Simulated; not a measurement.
Entries from a set of simulations; values are calculated unless marked as measured.

```json
{"subject": "Work function of Be(0001): what the settings cost and change", "lattice_ang": [[2.29, 0.0, 0.0], [1.145, 1.9832, 0.0], [0.0, 0.0, 28.7653]], "atoms": [["Be", 0.0, 0.0, 0.3129], ["Be", 0.6667, 0.6667, 0.3753], ["Be", 0.0, 0.0, 0.4376], ["Be", 0.6667, 0.6667, 0.5], ["Be", 0.0, 0.0, 0.5624], ["Be", 0.6667, 0.6667, 0.6247], ["Be", 0.0, 0.0, 0.6871]], "method": "plane-wave DFT, PBE, built-in PAW", "program": "unnamed code", "settings_of_one_run": "metal Be, face 0001, setting cutoff 200 eV", "cost": "13 runs, 2.7 min in all on 2 threads of Arm Neoverse N1, shared host (the runs of this entry)", "notes": "The program’s warnings: cutoff below recommended and xc potential rough in thin density. Against the finest mesh, 30 points along a, the coarser ones are off by -0.71 (3), -0.02 (7) and -0.08 (13) eV. The ladder’s slabs use the tabulated experimental lattice constant (two decimals; a low-temperature value for the alkali metals).", "results": {"work_function_cutoff_420_ev": "5.319 eV", "work_function_cutoff_600_ev": "5.320 eV", "work_function_mesh_3x3": "4.604 eV", "work_function_gaussian_smearing_0p05_ev": "5.373 eV"}}
```

[Logs are printed without paths, hosts, clocks, repeated set-up lines and the standing remarks that a program may print on its own settings, such as how far it seeks lower states.]

[Hosts, paths, dates, database ids (printed as entryN), source tags and the programs' standing remarks are cut or masked in the printed files.]

[Maps of the electrostatic potential energy from the program leave out the sawtooth potential of an applied field or a dipole correction, so their vacuum need not be flat; planar profiles and work functions include it.]
